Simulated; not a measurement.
# Ru/BeO/Ir: conductance for both polarities, part 4 of 6

Wanted: the change of resistance of Ru/BeO/Ir with the barrier's polarity. The lower electrode is Ru hcp(0001), the upper one Ir fcc(111); the barrier is BeO wurtzite(0001) (whole bilayers). In the first transport cell, after relaxation, the nearest pair of electrode and barrier is Ru–O at 2.14 Å, along the normal, at the lower face and Ir–Be at 2.51 Å, along the normal, at the upper one. All share a net of side 2.71 Å, which strains the lower electrode by -0.4 %, the upper one by -1.0 % and the barrier by +0.0 %, against typed lattice constants near PBE's. The first steps treat the bulk electrodes alone.

PBE DFT, plane waves, PAW files (the session's first sound run).

So far, transmission at the Fermi level (a spin, zone mean): step 5 (transmission over a wide range of energy, polarity O face …) 6.2e-5. Also channels of the lower lead: step 5 1.41.

### Step 6. Conductance on a fine mesh, polarity O face on the lower electrode, gap between the electrodes 11.76 Å

Level of this step: PBE DFT, plane waves, PAW files; ballistic transmission by layer matching between semi-infinite leads.

The conductance needs T(E) within ten thermal energies of the Fermi level, on steps under 1.5 kT, and a finer mesh (36×36), since the current can rest on few wavevectors.

input.yaml reads:

```yaml
crystal:
  lattice:
    - [2.71, 0.0, 0.0]
    - [-1.355, 2.3469288443, 0.0]
    - [0.0, 0.0, 62.9146453273]
  atoms:
    - { symbol: Ru, position: [0.33333333, 0.66666667, 0.1112618527] }
    - { symbol: Ru, position: [0.0, 0.0, 0.1454865974] }
    - { symbol: Ru, position: [0.33333333, 0.66666667, 0.1797113422] }
    - { symbol: Ru, position: [0.0, 0.0, 0.2139360869] }
    - { symbol: Ru, position: [0.33333333, 0.66666667, 0.2481608317] }
    - { symbol: Ru, position: [0.0, 0.0, 0.2823855764] }
    - { symbol: Ru, position: [0.33333333, 0.66666667, 0.3166103212] }
    - { symbol: Ru, position: [0.0, 0.0, 0.3508350659] }
    - { symbol: Ru, position: [0.33333333, 0.66666667, 0.3850598107] }
    - { symbol: Ru, position: [0.0, 0.0, 0.4192845554] }
    - { symbol: Ru, position: [0.33333333, 0.66666667, 0.4520517275] }
    - { symbol: O, position: [0.33333333, 0.66666667, 0.486059437] }
    - { symbol: Be, position: [0.66666667, 0.33333333, 0.4938066884] }
    - { symbol: O, position: [0.66666667, 0.33333333, 0.5206606652] }
    - { symbol: Be, position: [0.33333333, 0.66666667, 0.5289631212] }
    - { symbol: O, position: [0.33333333, 0.66666667, 0.5556666476] }
    - { symbol: Be, position: [0.66666667, 0.33333333, 0.5639679121] }
    - { symbol: O, position: [0.66666667, 0.33333333, 0.5907355215] }
    - { symbol: Be, position: [0.33333333, 0.66666667, 0.5990344077] }
    - { symbol: Ir, position: [0.33333333, 0.66666667, 0.6389116611] }
    - { symbol: Ir, position: [0.66666667, 0.33333333, 0.6743946411] }
    - { symbol: Ir, position: [0.0, 0.0, 0.7101185588] }
    - { symbol: Ir, position: [0.33333333, 0.66666667, 0.7458424765] }
    - { symbol: Ir, position: [0.66666667, 0.33333333, 0.7815663942] }
    - { symbol: Ir, position: [0.0, 0.0, 0.8172903119] }
    - { symbol: Ir, position: [0.33333333, 0.66666667, 0.8530142296] }
    - { symbol: Ir, position: [0.66666667, 0.33333333, 0.8887381473] }
kpoints:
  mp_grid: { grid: [12, 12, 1] }
scf:
  occupations: { method: fermi_dirac, width: 0.1 }
  max_iter: 150
hamiltonian:
  xc: pbe
output:
  transmission:
    kmesh: [36, 36]
    e_range: [-0.26, 0.27]
    de: 0.0375
    leads: [[4, 6], [23, 24]]
```

Launch:

```console
$ dft run input.yaml --threads 4 --pin off --max-ram 12288MiB --backend cpu --events-out ev --progress --plain --runs-dir out
```

Numbers of over 12 decimals in the logs are rounded to 6 here.

Log:

```text
[...]
Crystal: 27 atoms, lattice volume = 400.148 Å³
Basis set: ecut = 420 eV, 7909 PW (Γ)
Bands: 207, of which v1, the nominal top of the filled ones, is band 172 counted from 1 (171 counted from 0)
Symmetry: 6 space group operations
[...]
k-points: 19 of 144 (time reversal used)
[...]
SCF iter   1: F=—  HF=-162798.175107 eV  |F-HF|=—  |Δ(HF+E_count)|=         —  Δρ=2.91e-2  dr2=4.58e2  ethr=1.77e-3  ⟨swp⟩=7.2  Hψ=16073  notcnv=0  defer=67
[...]
SCF iter  10: F=-162797.198014 eV  HF=-162797.198014 eV  |F-HF|=1.61e-8  |Δ(HF+E_count)|=   1.22e-8  Δρ=1.60e-6  dr2=2.70e-8  ethr=2.91e-11  ⟨swp⟩=11.1  Hψ=11755  notcnv=0
SCF 1 converged in 10 iterations: F = -162797.198014 eV  dr2 = 2.70e-8
[...]
transmission: 775 of 7747 steps passed
transmission: 1550 of 7747 steps passed
[...]
transmission: 7747 of 7747 steps passed
SCF converged after 10 iterations
Free energy (F): -162797.198014 eV
[...]
Internal energy: -162796.634356 eV  (E = F + TS)
E sigma→0 (E₀):  -162796.916185 eV
Entropy (-TS):   -0.563658 eV (-20.876 meV/atom)
Fermi energy:    16.197322 eV
[...]
--- Band table (eV; the first three rows and the last of 19) ---
  k-point 0: bands = [... 168 lower, 15.0236, 15.1504, 15.1504, 15.1950, 15.1950, 15.1985, 15.4228, 15.4228, ... 31 higher]
  k-point 1: bands = [... 168 lower, 14.8956, 14.9086, 14.9605, 15.0199, 15.1141, 15.1185, 15.2216, 15.2653, ... 31 higher]
  k-point 2: bands = [... 168 lower, 14.6743, 14.7924, 14.8215, 14.9163, 14.9510, 14.9939, 15.1113, 15.1779, ... 31 higher]
  k-point 18: bands = [... 168 lower, 16.4419, 16.4616, 16.5304, 16.7386, 16.7549, 16.7920, 16.7971, 16.9907, ... 31 higher]
--- Transmission ---
  basis      : 55 plane waves across, 61 finite elements along
  points     : 127, standing for a mesh of 36 x 36
  filling    : by the input's occupations and mesh, since the crystals that have channels conduct as metals do. If one of these is a semiconductor, that mesh has misplaced its level
[...]
filled         : 10.5 meV over the level at which it is neutral
    channels       : 1.344136e0 a spin
    conductance    : 1.6388e15 S/m² at 300 K; may be off by some 0.0 % by where its bands' edges are placed, 3.5 % from the k-mesh, 0.4 % from the distance to neutral
    slowest decay  : 0.0530 /Å at (0.3056, 0.0000)
[...]
filled         : 22.5 meV under the level at which it is neutral
    channels       : 1.575617e0 a spin
[...]
slowest decay  : 0.0071 /Å at (0.3889, 0.2222)
  junction   : crystal 0 to crystal 1, 18.14 to 47.35 Å
    transmission   : 5.081465e-5 a spin
    conductance    : 6.4274e10 S/m² at 300 K (7.4720e10 on every other point, 6.5595e10 on every other energy)
    error estimate : 2.1 % from the energy spacing and 3.5 % from band edges of the leads and from resonances (wavevectors taken as independent; lower de), 26.2 % from the k-mesh, 108.9 % from the steps of its leads' Hamiltonians or their offsets (lay more layers), 5.7 % from the distance to neutral
    resistance     : 1.5558e1 Ω µm² beyond half of each lead's own
```

Wall time 4.3 min (4 threads of Arm Neoverse V1, shared host); peak memory 2.5 GiB; 12 min of CPU time.

This step gave:

```
transmission at the Fermi level (a spin, zone mean) : 5.08e-5
channels of the lower lead                          : 1.344
channels of the upper lead                          : 1.576
ballistic conductance of the lower lead             : 1.64e15 S/m²
ballistic conductance of the upper lead             : 1.93e15 S/m²
junction conductance                                : 6.43e10 S/m²
error estimates by source, in the log's order       : 2.1, 3.5, 26.2, 108.9, 5.7 %
resistance-area product beyond the leads            : 15.56 Ω um²
```

One spin. Transmission, zone mean against energy, zero at the Fermi level:

```csv
energy (eV),"transmission, zone mean"
-0.260,7.3e-5
-0.223,7.5e-5
-0.185,8.0e-5
-0.147,1.3e-4
-0.110,1.0e-4
-0.072,6.0e-5
-0.035,5.1e-5
0.003,5.1e-5
0.040,5.0e-5
0.077,3.7e-5
0.115,3.9e-5
0.152,5.9e-5
0.190,5.1e-5
0.228,3.7e-5
0.265,2.9e-5
```

One spin. The open channels, zone mean by energy, zero at the Fermi level:

```csv
energy (eV),lower lead,upper lead
-0.260,1.43,1.49
-0.223,1.42,1.50
-0.185,1.48,1.54
-0.147,1.46,1.56
-0.110,1.43,1.55
-0.072,1.39,1.55
-0.035,1.35,1.58
0.003,1.34,1.58
0.040,1.31,1.61
0.077,1.33,1.63
0.115,1.40,1.61
0.152,1.37,1.60
0.190,1.34,1.59
0.228,1.34,1.67
0.265,1.31,1.68
```

Transmission over k1 and k2. At 0.0025 eV from the Fermi level.

Ten even steps from '0' (0.00 × 1e-3) to '9' (1.43 × 1e-3), each cell a mean:
```
110020000000000110110010000000000100
101140000000000014010110000000000001
001300000000000000021000000000000000
000000000000000000000000000000000000
000000000000000000000000000000000000
000000000000000000000000000000000000
000000000000000000000000000000000000
000000000000000000000000000000000000
100000000000000000000000000000000101
102100000000000011100000000000003000
910200000000000011010000000000002002
110050000000000001111000000000000410
100110000000000000000000000000000001
000000000000000000000000000000000000
000000000000000000000000000000000000
000000000000000000000000000000000000
000000000000000000000000000000000000
000000000000000000000000000000000000
000000000000000000000000000000000000
100000000000000123020000000000002321
100000000000001001112000000000003001
910100000000000101910100000000000101
```
Columns: k1 (b1) from -0.5 to 0.472; rows upwards: k2 (b2) from -0.5 to 0.472.

G = 6.4e10 S/m² (1/G = 15.6 Ω µm²). The largest error estimate is 109 %, from the leads' potential steps. In the worse lead the potential repeats within 16 meV, which the program lets pass, though it still puts 109 % of error on the junction's conductance through them. By hand, Landauer's formula with T at one energy: G = (e²/h) ΣT / A = 3.874e-5 S × 1.0e-4 / 6.360 Å² = 6.2e10 S/m², with T summed over both spins. The printed value averages T over the Fermi window and is 1.0 times this.

### Step 7. Relaxing the interfaces, polarity Be face on the lower electrode

This step: PBE DFT, plane waves, PAW files.

System of this step: Ru/BeO/Ir. The cell holds 16 atoms: 4 Ru, 4 Be, 4 O and 4 Ir. Its edges and angles: a = 2.710 Å, b = 2.710 Å, c = 40.931 Å, α = 90.0°, β = 90.0°, γ = 120.0°. Vacuum lies along c.

The new interface needs a relaxation of its own, since bond lengths at the faces set the dipole and the overlap. A short slab in vacuum serves: only the barrier and the layers next to it are taken over, and later cells can add or drop layers in the barrier's middle. The dipole correction removes the field that unlike faces would set up across the vacuum.

input.yaml reads:

```yaml
crystal:
  lattice:
    - [2.71, 0.0, 0.0]
    - [-1.355, 2.3469288443, 0.0]
    - [0.0, 0.0, 40.9312408827]
  atoms:
    - { symbol: Ru, position: [0.0, 0.0, 0.1954497305] }
    - { symbol: Ru, position: [0.33333333, 0.66666667, 0.2479895552] }
    - { symbol: Ru, position: [0.0, 0.0, 0.3005293799] }
    - { symbol: Ru, position: [0.33333333, 0.66666667, 0.3530692046] }
    - { symbol: Be, position: [0.33333333, 0.66666667, 0.4134143089] }
    - { symbol: O, position: [0.66666667, 0.33333333, 0.4266364832] }
    - { symbol: Be, position: [0.66666667, 0.33333333, 0.4671629848] }
    - { symbol: O, position: [0.33333333, 0.66666667, 0.4803851591] }
    - { symbol: Be, position: [0.33333333, 0.66666667, 0.5209116607] }
    - { symbol: O, position: [0.66666667, 0.33333333, 0.5341338349] }
    - { symbol: Be, position: [0.66666667, 0.33333333, 0.5746603366] }
    - { symbol: O, position: [0.33333333, 0.66666667, 0.5878825108] }
    - { symbol: Ir, position: [0.33333333, 0.66666667, 0.6396766894] }
    - { symbol: Ir, position: [0.66666667, 0.33333333, 0.6946345494] }
    - { symbol: Ir, position: [0.0, 0.0, 0.7495924095] }
    - { symbol: Ir, position: [0.33333333, 0.66666667, 0.8045502695] }
kpoints:
  mp_grid: { grid: [12, 12, 1] }
scf:
  occupations: { method: fermi_dirac, width: 0.1 }
  max_iter: 150
hamiltonian:
  xc: pbe
efield:
  axis: 3
  dipole_correction: true
relax:
  f_tol: 0.04
  max_steps: 90
output:
  forces: true
```

Log:

```text
[...]
Crystal: 16 atoms, lattice volume = 260.330 Å³
Basis set: ecut = 420 eV, 5147 PW (Γ), exchange–correlation on 40×40×576 points (8 copies of the dense FFT grid, shifted against one another)
Bands: 99, of which v1, the nominal top of the filled ones, is band 82 counted from 1 (81 counted from 0)
Symmetry: 6 space group operations
[...]
k-points: 19 of 144 (time reversal used)
[...]
SCF iter   1: F=—  HF=-73907.577016 eV  |F-HF|=—  |Δ(HF+E_count)|=         —  Δρ=7.24e-2  dr2=1.62e3  ethr=1.77e-3  p=0.041 e·Å  D=2.87e-2 V/Å  ΔV_dip=-1.17 eV  dr2_dipole=2.01e3  V_vac-E_F(+/−)=4.57/5.74 eV  ⟨swp⟩=7.8  Hψ=8466  notcnv=0  defer=20
[...]
SCF iter   8: F=-73904.328308 eV  HF=-73904.328323 eV  |F-HF|=1.49e-5  |Δ(HF+E_count)|=   1.78e-6  Δρ=4.25e-5  dr2=1.60e-5  ethr=2.44e-8  p=-0.015 e·Å  D=-1.02e-2 V/Å  ΔV_dip=0.42 eV  dr2_dipole=4.00e-6  V_vac-E_F(+/−)=5.56/5.15 eV  ⟨swp⟩=3.7  Hψ=7315  notcnv=0
SCF 1 converged in 8 iterations: F = -73904.328308 eV  dr2 = 1.60e-5
[...]
relax step   1: F+E_penalty+E_count = -73904.32830787 eV  Δ(F+E_penalty+E_count) = +0.000e0 eV  max|allowed force component| = 9.039e-1 eV/Å  Δτ_max = 0.0000 Å  (8 SCF iters, dr2 threshold 4.00e-5 eV, accepted)
[...]
SCF iter   7: F=-73904.351435 eV  HF=-73904.351473 eV  |F-HF|=3.76e-5  |Δ(HF+E_count)|=   5.33e-6  Δρ=7.37e-5  dr2=4.24e-5  ethr=3.11e-8  p=-0.016 e·Å  D=-1.12e-2 V/Å  ΔV_dip=0.46 eV  dr2_dipole=1.10e-5  V_vac-E_F(+/−)=5.52/5.07 eV  ⟨swp⟩=3.8  Hψ=7625  notcnv=0
SCF 2 converged in 7 iterations: F = -73904.351435 eV  dr2 = 4.24e-5
relax step   2: F+E_penalty+E_count = -73904.35143497 eV  Δ(F+E_penalty+E_count) = -2.313e-2 eV  max|allowed force component| = 8.999e-1 eV/Å  Δτ_max = 0.1936 Å  (7 SCF iters, dr2 threshold 5.11e-5 eV, accepted)
[...]
SCF iter   6: F=-73904.425402 eV  HF=-73904.425416 eV  |F-HF|=1.44e-5  |Δ(HF+E_count)|=   4.42e-5  Δρ=4.69e-5  dr2=1.96e-5  ethr=3.09e-8  p=-0.016 e·Å  D=-1.11e-2 V/Å  ΔV_dip=0.46 eV  dr2_dipole=4.12e-8  V_vac-E_F(+/−)=5.55/5.09 eV  ⟨swp⟩=4.1  Hψ=8888  notcnv=0
SCF 3 converged in 6 iterations: F = -73904.425402 eV  dr2 = 1.96e-5
relax step   3: F+E_penalty+E_count = -73904.42540198 eV  Δ(F+E_penalty+E_count) = -7.397e-2 eV  max|allowed force component| = 3.072e-1 eV/Å  Δτ_max = 0.1127 Å  (6 SCF iters, dr2 threshold 5.06e-5 eV, accepted)
[...]
relax step   4: F+E_penalty+E_count = -73904.43860075 eV  Δ(F+E_penalty+E_count) = -1.320e-2 eV  max|allowed force component| = 7.105e-2 eV/Å  Δτ_max = 0.0225 Å  (7 SCF iters, dr2 threshold 1.10e-5 eV, accepted)
[...]
relax step   5: F+E_penalty+E_count = -73904.43893425 eV  Δ(F+E_penalty+E_count) = -3.335e-4 eV  max|allowed force component| = 1.020e-1 eV/Å  Δτ_max = 0.0145 Å  (9 SCF iters, accepted)
SCF iter   1: F=—  HF=-73904.438985 eV  |F-HF|=—  |Δ(HF+E_count)|=         —  Δρ=7.17e-4  dr2=7.90e-3  ethr=2.77e-4  p=-0.016 e·Å  D=-1.12e-2 V/Å  ΔV_dip=0.46 eV  dr2_dipole=1.08e-3  V_vac-E_F(+/−)=5.54/5.09 eV  ⟨swp⟩=2.2  Hψ=2479  notcnv=0  defer=41
[...]
SCF iter   7: F=-73904.439437 eV  HF=-73904.439437 eV  |F-HF|=5.38e-10  |Δ(HF+E_count)|=   1.16e-7  Δρ=1.40e-6  dr2=1.04e-8  ethr=6.10e-11  p=-0.016 e·Å  D=-1.11e-2 V/Å  ΔV_dip=0.46 eV  dr2_dipole=3.05e-9  V_vac-E_F(+/−)=5.54/5.09 eV  ⟨swp⟩=4.9  Hψ=6613  notcnv=0
SCF 6 converged in 7 iterations: F = -73904.439437 eV  dr2 = 1.04e-8
relax step   6: F+E_penalty+E_count = -73904.43943732 eV  Δ(F+E_penalty+E_count) = -5.031e-4 eV  max|allowed force component| = 2.469e-2 eV/Å  Δτ_max = 0.0071 Å  (7 SCF iters, accepted)
SCF converged after 7 iterations
Free energy (F): -73904.439437 eV
[...]
Internal energy: -73904.127885 eV  (E = F + TS)
E sigma→0 (E₀):  -73904.283661 eV
Entropy (-TS):   -0.311553 eV (-19.472 meV/atom)
Fermi energy:    10.550769 eV
Dipole field:    D = -0.011212 V/Å  (p = -0.016130 e·Å, saw-weighted, corrected)
Work function:   Φ+ = 5.5455 eV   Φ− = 5.0865 eV
[...]
--- Forces (eV/Å), atoms counted from 1 ---
  atom   1  Ru    -0.00000000     0.00000000     0.00178112
  atom   2  Ru     0.00000000    -0.00000000    -0.00221807
  atom   3  Ru     0.00000000     0.00000000     0.00468307
  atom   4  Ru     0.00000000    -0.00000000     0.00333131
  atom   5  Be     0.00000000    -0.00000000     0.01310122
  atom   6  O      0.00000000    -0.00000000    -0.02468768
  atom   7  Be     0.00000000     0.00000000    -0.00436378
  atom   8  O      0.00000000     0.00000000     0.01373065
  atom   9  Be     0.00000000    -0.00000000    -0.01397794
  atom  10  O      0.00000000    -0.00000000    -0.00029261
  atom  11  Be     0.00000000     0.00000000     0.00167211
  atom  12  O      0.00000000     0.00000000     0.01027282
  atom  13  Ir     0.00000000     0.00000000     0.00171822
  atom  14  Ir     0.00000000    -0.00000000    -0.00202019
  atom  15  Ir     0.00000000    -0.00000000    -0.00152538
  atom  16  Ir     0.00000000    -0.00000000    -0.00119179
  max |Σ_I F_I| component: 1.31e-5 eV/Å
--- Relaxed structure (6 steps of the walk, 6 accepted, 0 SCFs on fresh bases) ---
  F+E_penalty+E_count = -73904.43943732 eV   max|allowed force component| = 2.469e-2 eV/Å
  atoms:
    - { symbol: Ru, position: [1.1564823207644573e-17, -4.85722573273506e-17, 0.194928] }
    - { symbol: Ru, position: [0.333333, 0.666667, 0.246008] }
    - { symbol: Ru, position: [1.1564823207644573e-17, -4.85722573273506e-17, 0.298390] }
    - { symbol: Ru, position: [0.333333, 0.666667, 0.350007] }
    - { symbol: Be, position: [0.333333, 0.666667, 0.414600] }
    - { symbol: O, position: [0.666667, 0.333333, 0.427131] }
    - { symbol: Be, position: [0.666667, 0.333333, 0.468565] }
    - { symbol: O, position: [0.333333, 0.666667, 0.481064] }
    - { symbol: Be, position: [0.333333, 0.666667, 0.522378] }
    - { symbol: O, position: [0.666667, 0.333333, 0.534883] }
    - { symbol: Be, position: [0.666667, 0.333333, 0.576418] }
    - { symbol: O, position: [0.333333, 0.666667, 0.587877] }
    - { symbol: Ir, position: [0.333333, 0.666667, 0.641131] }
    - { symbol: Ir, position: [0.666667, 0.333333, 0.694638] }
    - { symbol: Ir, position: [1.1564823207644573e-17, -4.85722573273506e-17, 0.749363] }
    - { symbol: Ir, position: [0.333333, 0.666667, 0.803298] }
```

Wall time 64 s (4 threads); peak memory 1.1 GiB.

The steps of the relaxation:

```csv
step,energy less that of the first step (eV),largest force component (eV/Å)
1,0.0000,0.9039
2,-0.0231,0.8999
3,-0.0971,0.3072
4,-0.1103,0.0711
5,-0.1106,0.1020
6,-0.1111,0.0247
```

Forces are held to the 6 operations that the run works with; a distortion that breaks them can't arise in this run.

The atoms that moved most (Å):

```csv
atom,dx,dy,dz,length
Ru4,0.000,0.000,-0.125,0.125
Ru3,0.000,0.000,-0.088,0.088
Ru2,0.000,0.000,-0.081,0.081
Be11,0.000,0.000,0.072,0.072
Be9,0.000,0.000,0.060,0.060
Ir13,0.000,0.000,0.060,0.060
Be7,0.000,0.000,0.057,0.057
Ir16,0.000,0.000,-0.051,0.051
```

This step gave:

* free energy: -73904.4394 eV
* Fermi energy: 10.55 eV
* work function, upper face: 5.545 eV
* work function, lower face: 5.087 eV
* dipole moment: -0.01613 e·Å
* dipole field: -0.01121 V/Å

The largest force component on a free atom ends at 0.025 eV/Å. The work functions of the outer faces are 5.09 and 5.55 eV.

[end of part 4 of 6]

[Logs are printed without paths, hosts, clocks, repeated set-up lines and the standing remarks that a program may print on its own settings, such as how far it seeks lower states.]

[Hosts, paths, dates, database ids (printed as entryN), source tags and the programs' standing remarks are cut or masked in the printed files.]
